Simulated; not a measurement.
# A CdSe/CdS heterostructure: alignment and tunnelling, part 3 of 5

Wanted: offsets, T(E) and decay with thickness for CdSe/CdS. The lead is CdSe zinc blende(111) and the layer set into it CdS zinc blende(111), on a common net of side 4.292 Å (-2.1 % and +2.2 % against typed lattice constants near PBE's). Layer spacings come from each crystal relaxed along the normal on that net, and the joins take bond lengths estimated from both crystals. The first steps treat the bulk crystals alone. r2SCAN has lattice constants of its own, so the true strain differs. A measured valence offset exists (0.42 eV, CdSe higher) and is compared at the end.

r2SCAN DFT, plane waves, PAW files (the session's first sound run).

So far, slowest decay in the lead, at its filling level (Å⁻¹): step 6 (T(E) of the stack, stack CdSe 10 / CdS 2, barrier thickness …) 0.0804.

### Step 7. Transmission through the layer, stack CdSe 10 / CdS 4, barrier thickness 6.71 Å

Level of this step: r2SCAN DFT, plane waves, PAW files; ballistic transmission by layer matching, the first crystal as both leads.

System of this step: CdSe (10) / CdS (4). The cell holds 14 atoms: 5 Se, 7 Cd and 2 S. Cell: a = 4.292 Å, b = 4.292 Å, c = 24.588 Å, α = 95.0°, β = 85.0°, γ = 120.0°. Regions: 0: CdSe, 10 atoms (5 Se and 5 Cd); 1: CdS, 4 atoms (2 S and 2 Cd). The structure's axis is c.

A thicker layer on the same net, with the same lead.

File input.yaml:

```yaml
crystal:
  lattice:
    - [4.292, 0.0, 0.0]
    - [-2.146, 3.716981033, 0.0]
    - [2.146, -1.2389936777, 24.4629234126]
  atoms:
    - { symbol: Se, position: [0.0, 0.0, 0.0] }
    - { symbol: Cd, position: [0.3207443171, 0.6792556829, 0.0377670486] }
    - { symbol: Se, position: [0.2846301913, 0.7153698087, 0.1461094261] }
    - { symbol: Cd, position: [0.6053745084, 0.3946254916, 0.1838764748] }
    - { symbol: Se, position: [0.5692603826, 0.4307396174, 0.2922188522] }
    - { symbol: Cd, position: [-0.1099953003, 0.1099953003, 0.3299859009] }
    - { symbol: Se, position: [-0.1461094261, 0.1461094261, 0.4383282784] }
    - { symbol: Cd, position: [0.174634891, 0.825365109, 0.476095327] }
    - { symbol: Se, position: [0.1385207652, 0.8614792348, 0.5844377045] }
    - { symbol: Cd, position: [0.4592650823, 0.5407349177, 0.6222047531] }
    - { symbol: S, position: [0.4248005119, 0.5751994881, 0.7255984643] }
    - { symbol: Cd, position: [-0.2519160419, 0.2519160419, 0.7557481258] }
    - { symbol: S, position: [-0.2867749663, 0.2867749663, 0.860324899] }
    - { symbol: Cd, position: [0.0365084798, 0.9634915202, 0.8904745605] }
kpoints:
  mp_grid: { grid: [8, 8, 1] }
scf:
  occupations: { method: fermi_dirac, width: 0.02585 }
  max_iter: 120
hamiltonian:
  xc: r2scan
output:
  eigenvalues: true
  transmission:
    leads: [[4, 6]]
    kpoints: [[0.0, 0.0]]
    e_range: [-2.02, 2.48]
    de: 0.06
  write_potential: true
  write_density: true
  volumetric_format: npy
  elf: true
```

Started as:

```bash
> dft run input.yaml --threads 4 --pin off --max-ram 16384MiB --backend cpu --events-out ev --progress --plain --runs-dir out
```

Numbers of over 12 decimals in the logs are rounded to 6 here.

The program printed:

```text
Warning: crystal.symmetry: narrowed to the stabiliser of the k-point mesh — unitary ops 6 → 2; excluded 4 operations that carry a point of the 8×8×1 mesh (shift [0, 0, 0]) off the mesh (the run samples exactly the mesh kpoints.mp_grid names, as under crystal.symmetry.detect: false, and its converged state has the mesh's symmetry, not the crystal's; ε∞, the Born charges and the force constants of a linear response (`dielectric:` by the response, `phonons.method: dfpt`) are averaged over those of the crystal's operations that the state keeps within a tolerance, where `mesh_tensors`, `unaveraged_element` or `gamma_mean_max_change_ev_ang2` stands beside them; [rest of the remark cut]
[...]
Crystal: 14 atoms, lattice volume = 390.264 Å³
Basis set: ecut = 500 eV, 9893 PW (Γ), exchange–correlation on 128×128×720 points (64 copies of the dense FFT grid, shifted against one another)
Bands: 140, of which v1, the nominal top of the filled ones, is band 116 counted from 1 (115 counted from 0)
Symmetry: 2 space group operations
k-points: 21 of 64 (time reversal used)
[...]
SCF iter   1: F=—  HF=-87090.248685 eV  |F-HF|=—  |Δ(HF+E_count)|=         —  Δρ=5.40e-3  dr2=7.23e-2  dr2_τ=1.06e-1  ethr=1.77e-3  ⟨swp⟩=6.0  Hψ=10323  notcnv=0  defer=31
[...]
SCF iter   8: F=-87090.312080 eV  HF=-87090.312080 eV  |F-HF|=7.28e-9  |Δ(HF+E_count)|=   1.02e-7  Δρ=1.51e-6  dr2=1.68e-8  dr2_τ=9.19e-10  ethr=4.31e-11  ⟨swp⟩=8.8  Hψ=11326  notcnv=0
SCF 1 converged in 8 iterations: F = -87090.312080 eV  dr2 = 1.68e-8
[...]
transmission: 5 of 34 steps passed
transmission: 13 of 34 steps passed
[...]
transmission: 34 of 34 steps passed
SCF converged after 8 iterations
Free energy (F): -87090.312080 eV
[...]
Internal energy: -87090.312080 eV  (E = F + TS)
E sigma→0 (E₀):  -87090.312080 eV
Fermi energy:    7.328514 eV
[...]
--- Band table (eV; the first three rows and the last of 21) ---
  k-point 0: bands = [... 112 lower, 6.6687, 6.6688, 6.8147, 6.8147, 7.8235, 8.8195, 8.8754, 9.4130, ... 20 higher]
  k-point 1: bands = [... 112 lower, 6.3488, 6.5589, 6.5779, 6.6956, 8.6450, 9.3231, 9.3873, 9.9547, ... 20 higher]
  k-point 2: bands = [... 112 lower, 6.0504, 6.2536, 6.2971, 6.4244, 9.5727, 9.7771, 10.2001, 10.6197, ... 20 higher]
  k-point 20: bands = [... 112 lower, 5.7150, 5.8432, 5.8904, 6.0468, 9.8663, 9.9427, 10.2203, 10.5646, ... 20 higher]
--- Transmission ---
  basis      : 163 plane waves across, 34 finite elements along
  points     : 1, as listed
[...]
channels       : 0.000000e0 a spin
[...]
slowest decay  : 0.0804 /Å at (0.0000, 0.0000)
  junction   : crystal 0 to crystal 0, 8.94 to 29.82 Å
    transmission   : 0.000000e0 a spin
[...]
```

Elapsed: 97 s, on 4 threads of Arm Neoverse V1, shared host; peak memory 2.7 GiB; 6.3 min of CPU time.

Numbers from this step:

* free energy: -87090.3121 eV
* Fermi energy: 7.329 eV
* potential step in the lower lead: 37.8 meV

One spin. The transmission, mean over the listed wavevectors by energy, zero at the Fermi level:

```
energy (eV)  transmission, mean over the listed wavevectors
      -2.02                                           0.969
      -1.90                                           0.964
      -1.78                                           0.959
      -1.66                                           0.953
      -1.54                                           0.947
      -1.42                                           0.940
      -1.30                                           0.932
      -1.18                                           0.960
      -1.12                                           0.981
      -1.06                                           0.981
      -0.94                                           0.973
      -0.82                                           0.934
      -0.70                                           0.810
      -0.58                                          0.0245
      -0.46                                               0
      -0.34                                               0
      -0.22                                               0
      -0.10                                               0
       0.02                                               0
       0.14                                               0
       0.32                                               0
       0.44                                               0
       0.56                                           0.656
       0.68                                           0.935
       0.80                                           0.960
       0.92                                           0.966
       1.04                                           0.968
       1.16                                           0.969
       1.28                                           0.969
       1.40                                           0.971
       1.52                                           0.976
       1.64                                           0.985
       1.76                                           0.995
       1.88                                           0.963
       2.00                                           0.596
       2.12                                         0.00462
       2.24                                           0.129
       2.30                                           0.186
       2.36                                           0.177
       2.48                                               0
```

Electrostatic potential energy in the ca plane at fractional y = 0.110, with atoms of Cd and Se within 0.2 Å of it. With pseudopotentials it is smooth inside the atoms' cores, unlike the true potential.

Ten even steps from '0' (-13 eV) to '9' (12 eV), each cell a mean:
```
11489999999999999985000005731321599999999999
45899999999999999986100004722551389999999999
88999999999999999997400026741330489999999999
99999999998888899998753468873113799999999999
99999999988667899998888889998777889999999999
99999999987656789988889999999987788999988999
99999999988666789988889999999986567898766789
68999999998878899998889999999986557898633689
02799999999989999999888899999987668898644689
20389999999999999998643478998777888999876789
31279999999999999987200027873125899999998999
```
Columns run along c (16.0 Å, from fractional 0.00 to 0.65 of the cell; values clipped at the 3rd and 97th percentile), rows up along a (4.3 Å). Atoms in or near the plane, at fractional coordinates: Cd at (0.33, 0.89), Se at (0.44, 0.85).

ELF in the ca plane at fractional y = 0.110, with atoms of Cd and Se within 0.2 Å of it. It is the smooth field of the valence electrons, not physical close to the nuclei.

Ten even steps from '0' (0.01) to '9' (0.85), each cell a mean:
```
74269757985100123321000001111111343222213788
74269623886200000000000011233213688642112578
53269856886200000000000012455313899996200246
21158999985100000000000012466414999998410012
11136788642101244321000011344314899998510000
20002343211113677753100001122213799997300011
20000011122115788874200001111111466532101245
20000111222126899985200011110000121122112678
11013432111115889985200012210000011344313788
21147887421114688875200011110000012466424897
52268999863101466653100001110000111345314897
```
Columns run along c (16.0 Å, from fractional 0.35 to 1.00 of the cell), rows up along a (4.3 Å). Atoms in or near the plane, at fractional coordinates: Se at (0.44, 0.85).

Valence density in the ca plane at fractional y = 0.110, with atoms of Cd and Se within 0.2 Å of it. It is the smooth field of the valence electrons, not physical close to the nuclei.

Values in e/Å³, 6 rows by 16 columns, each cell a mean:
```
 1  0  0  0  0  0  0  5 14  1 10  4  0  0  0  0
 0  0  0  0  0  0  0  1  4  0  5  3  0  0  0  0
 0  0  0  0  0  0  0  0  0  0  0  0  0  0  0  0
 0  0  0  0  0  0  0  0  0  0  0  0  0  0  0  0
 1  0  0  0  0  0  0  0  0  0  0  0  0  0  1  0
 4  0  0  0  0  0  0  1  3  0  1  0  0  0  0  0
```
Columns run along c (16.0 Å, from fractional 0.00 to 0.65 of the cell), rows up along a (4.3 Å). Atoms in or near the plane, at fractional coordinates: Cd at (0.33, 0.89), Se at (0.44, 0.85).

At the listed wavevectors the lead's channels close after -0.52 eV and open again at +0.56 eV (grid energies). At +0.76 eV, 0.2 eV over the upper of these grid energies, the mean transmission is 0.95, and at -0.72 eV it is 0.84. In the worse lead the potential repeats within 38 meV, which the program flags as too much for a lead, so a field runs through the lead, as a polar stacking gives, or the lead is short.

### Step 8. Transmission through the layer, stack CdSe 10 / CdS 6, barrier thickness 10.01 Å

System of this step: CdSe (10) / CdS (6). The cell holds 16 atoms: 5 Se, 8 Cd and 3 S. Its edges and angles: a = 4.292 Å, b = 4.292 Å, c = 27.869 Å, α = 85.6°, β = 94.4°, γ = 120.0°. Regions: 0: CdSe, 10 atoms (5 Se and 5 Cd); 1: CdS, 6 atoms (3 S and 3 Cd). The structure's axis is c.

A thicker layer on the same net, with the same lead.

File input.yaml:

```yaml
crystal:
  lattice:
    - [4.292, 0.0, 0.0]
    - [-2.146, 3.716981033, 0.0]
    - [-2.146, 1.2389936777, 27.7587258665]
  atoms:
    - { symbol: Se, position: [0.0, 0.0, 0.0] }
    - { symbol: Cd, position: [0.3444276516, 0.6555723484, 0.0332829548] }
    - { symbol: Se, position: [0.3762539356, 0.6237460644, 0.1287618069] }
    - { symbol: Cd, position: [0.7206815872, 0.2793184128, 0.1620447617] }
    - { symbol: Se, position: [0.7525078713, 0.2474921287, 0.2575236139] }
    - { symbol: Cd, position: [0.0969355229, -0.0969355229, 0.2908065687] }
    - { symbol: Se, position: [0.1287618069, -0.1287618069, 0.3862854208] }
    - { symbol: Cd, position: [0.4731894585, 0.5268105415, 0.4195683756] }
    - { symbol: Se, position: [0.5050157426, 0.4949842574, 0.5150472278] }
    - { symbol: Cd, position: [0.8494433942, 0.1505566058, 0.5483301826] }
    - { symbol: S, position: [0.8798159751, 0.1201840249, 0.6394479252] }
    - { symbol: Cd, position: [0.2220059692, -0.2220059692, 0.6660179076] }
    - { symbol: S, position: [0.2527260823, -0.2527260823, 0.7581782469] }
    - { symbol: Cd, position: [0.5949160765, 0.4050839235, 0.7847482294] }
    - { symbol: S, position: [0.6256361896, 0.3743638104, 0.8769085687] }
    - { symbol: Cd, position: [0.9678261837, 0.0321738163, 0.9034785512] }
kpoints:
  mp_grid: { grid: [8, 8, 1] }
scf:
  occupations: { method: fermi_dirac, width: 0.02585 }
  max_iter: 120
hamiltonian:
  xc: r2scan
output:
  eigenvalues: true
  transmission:
    leads: [[4, 6]]
    kpoints: [[0.0, 0.0]]
    e_range: [-2.02, 2.48]
    de: 0.06
  write_potential: true
  write_density: true
  volumetric_format: npy
```

The program printed:

```text
[...]
Crystal: 16 atoms, lattice volume = 442.843 Å³
Basis set: ecut = 500 eV, 11249 PW (Γ), exchange–correlation on 128×128×864 points (64 copies of the dense FFT grid, shifted against one another)
Bands: 155, of which v1, the nominal top of the filled ones, is band 129 counted from 1 (128 counted from 0)
Symmetry: 2 space group operations
k-points: 21 of 64 (time reversal used)
[...]
k-point 20: bands = [... 125 lower, 5.6031, 5.8059, 5.9094, 6.0051, 9.6274, 10.1256, 10.2238, 10.2460, ... 22 higher]
--- Transmission ---
  basis      : 163 plane waves across, 38 finite elements along
  points     : 1, as listed
[...]
channels       : 0.000000e0 a spin
[...]
slowest decay  : 0.0804 /Å at (0.0000, 0.0000)
  junction   : crystal 0 to crystal 0, 8.94 to 33.12 Å
    transmission   : 0.000000e0 a spin
[...]
[key lines of the parts left out:]
SCF converged after 8 iterations
Free energy (F): -96265.890174 eV
Fermi energy:    7.269970 eV
```

The job ended after 2.1 min (4 threads; peak memory 3.2 GiB; 8.2 min of CPU time).

At the listed wavevectors the lead's channels close after -0.52 eV and open again at +0.56 eV (grid energies). At +0.76 eV, 0.2 eV over the upper of these grid energies, the mean transmission is 0.93, and at -0.72 eV it is 0.60. In the worse lead the potential repeats within 49 meV, which the program flags as too much for a lead, so a field runs through the lead, as a polar stacking gives, or the lead is short.

### Step 9. T(E) of the stack, stack CdSe 10 / CdS 8, barrier thickness 13.3 Å

System of this step: CdSe (10) / CdS (8). The cell holds 18 atoms: 5 Se, 9 Cd and 4 S. Its edges and angles: a = 4.292 Å, b = 4.292 Å, c = 31.055 Å, α = 90.0°, β = 90.0°, γ = 120.0°. Regions: 0: CdSe, 10 atoms (5 Se and 5 Cd); 1: CdS, 8 atoms (4 S and 4 Cd). The structure's axis is c.

A thicker layer on the same net, with the same lead.

File input.yaml:

```yaml
crystal:
  lattice:
    - [4.292, 0.0, 0.0]
    - [-2.146, 3.716981033, 0.0]
    - [0.0, 0.0, 31.0545283204]
  atoms:
    - { symbol: Se, position: [0.0, 0.0, 0.0] }
    - { symbol: Cd, position: [0.3333333333, 0.6666666667, 0.0297506505] }
    - { symbol: Se, position: [0.3333333333, 0.6666666667, 0.1150963771] }
    - { symbol: Cd, position: [0.6666666667, 0.3333333333, 0.1448470276] }
    - { symbol: Se, position: [0.6666666667, 0.3333333333, 0.2301927541] }
    - { symbol: Cd, position: [0.0, 0.0, 0.2599434046] }
    - { symbol: Se, position: [0.0, 0.0, 0.3452891312] }
    - { symbol: Cd, position: [0.3333333333, 0.6666666667, 0.3750397817] }
    - { symbol: Se, position: [0.3333333333, 0.6666666667, 0.4603855082] }
    - { symbol: Cd, position: [0.6666666667, 0.3333333333, 0.4901361587] }
    - { symbol: S, position: [0.6666666667, 0.3333333333, 0.5715836183] }
    - { symbol: Cd, position: [0.0, 0.0, 0.595333741] }
    - { symbol: S, position: [0.0, 0.0, 0.6777131469] }
    - { symbol: Cd, position: [0.3333333333, 0.6666666667, 0.7014632697] }
    - { symbol: S, position: [0.3333333333, 0.6666666667, 0.7838426756] }
    - { symbol: Cd, position: [0.6666666667, 0.3333333333, 0.8075927984] }
    - { symbol: S, position: [0.6666666667, 0.3333333333, 0.8899722043] }
    - { symbol: Cd, position: [0.0, 0.0, 0.913722327] }
kpoints:
  mp_grid: { grid: [8, 8, 1] }
scf:
  occupations: { method: fermi_dirac, width: 0.02585 }
  max_iter: 120
hamiltonian:
  xc: r2scan
output:
  eigenvalues: true
  dos: { projected: true, e_range: [-5, 7], de: 0.05 }
  transmission:
    leads: [[4, 6]]
    kpoints: [[0.0, 0.0]]
    e_range: [-2.02, 2.48]
    de: 0.06
  write_potential: true
  write_density: true
  volumetric_format: npy
checkpoint:
  write: b8.run
  compress: false
  write_wavefunctions: false
```

The program printed:

```text
[...]
Crystal: 18 atoms, lattice volume = 495.422 Å³
Basis set: ecut = 500 eV, 12575 PW (Γ), exchange–correlation on 128×128×960 points (64 copies of the dense FFT grid, shifted against one another)
Bands: 171, of which v1, the nominal top of the filled ones, is band 142 counted from 1 (141 counted from 0)
Symmetry: 6 space group operations
[...]
k-points: 10 of 64 (time reversal used)
[...]
k-point 9: bands = [... 138 lower, 5.2779, 5.3755, 5.4945, 5.5633, 10.8282, 10.9015, 10.9952, 11.1297, ... 25 higher]
--- Transmission ---
  basis      : 163 plane waves across, 42 finite elements along
  points     : 1, as listed
[...]
channels       : 0.000000e0 a spin
[...]
slowest decay  : 0.0804 /Å at (0.0000, 0.0000)
  junction   : crystal 0 to crystal 0, 8.94 to 36.42 Å
    transmission   : 0.000000e0 a spin
[...]
[key lines of the parts left out:]
SCF converged after 8 iterations
Free energy (F): -105441.467970 eV
Fermi energy:    7.224496 eV
```

It took 83 s on 4 threads; peak memory 3.2 GiB; 5.4 min of CPU time.

At the listed wavevectors the lead's channels close after -0.52 eV and open again at +0.56 eV (grid energies). At +0.76 eV, 0.2 eV over the upper of these grid energies, the mean transmission is 0.92, and at -0.72 eV it is 0.42. In the worse lead the potential repeats within 57 meV, which the program flags as too much for a lead, so a field runs through the lead, as a polar stacking gives, or the lead is short.

### Step 10. Comparing the runs

Times are for 4 threads of Arm Neoverse V1, shared host. The runs compared:

```csv
no.,barrier thickness (Å),potential step in the lower lead (meV),time,memory (GiB)
1,3.42,22.7,39 s,1.9
2,6.71,37.8,97 s,2.7
3,10.01,48.9,2.1 min,3.2
4,13.3,57.3,83 s,3.2
```

The runs together. The transmission, mean over the listed wavevectors by energy, zero at the Fermi level:

```
energy (eV)   3.42    6.71    10.01     13.3
     -2.020  0.980   0.969    0.994    0.992
     -1.780  0.980   0.959    0.977    1.000
     -1.600  0.980   0.950    0.955    0.987
     -1.420  0.980   0.940    0.924    0.948
     -1.180   1.07   0.960    0.943     1.56
     -1.120   1.20   0.981    0.896    0.875
     -1.000   1.40   0.979    0.827    0.725
     -0.820   1.56   0.934    0.717    0.555
     -0.580  0.328  0.0245   0.0351   0.0247
     -0.400      0       0        0        0
     -0.220      0       0        0        0
      0.020      0       0        0        0
      0.200      0       0        0        0
      0.380      0       0        0        0
      0.620  0.963   0.894    0.817    0.749
      0.800  0.982   0.960    0.944    0.943
      0.860  0.983   0.964    0.956    0.963
      0.980  0.982   0.968    0.971    0.987
      1.160  0.977   0.969    0.986    0.999
      1.220  0.974   0.969    0.990    0.998
      1.400  0.962   0.971    0.999    0.976
      1.580  0.941   0.980    0.986    0.943
      1.760  0.900   0.995    0.916    0.957
      1.820  0.878   0.992    0.878    0.977
      2.000  0.752   0.596    0.637    0.152
      2.180  0.367  0.0419   0.0896   0.0129
      2.420  0.381  0.0599  0.00141  0.00119
```

(Part 3 of 5 ends here.)

[Logs are printed without paths, hosts, clocks, repeated set-up lines and the standing remarks that a program may print on its own settings, such as how far it seeks lower states.]

[Hosts, paths, dates, database ids (printed as entryN), source tags and the programs' standing remarks are cut or masked in the printed files.]
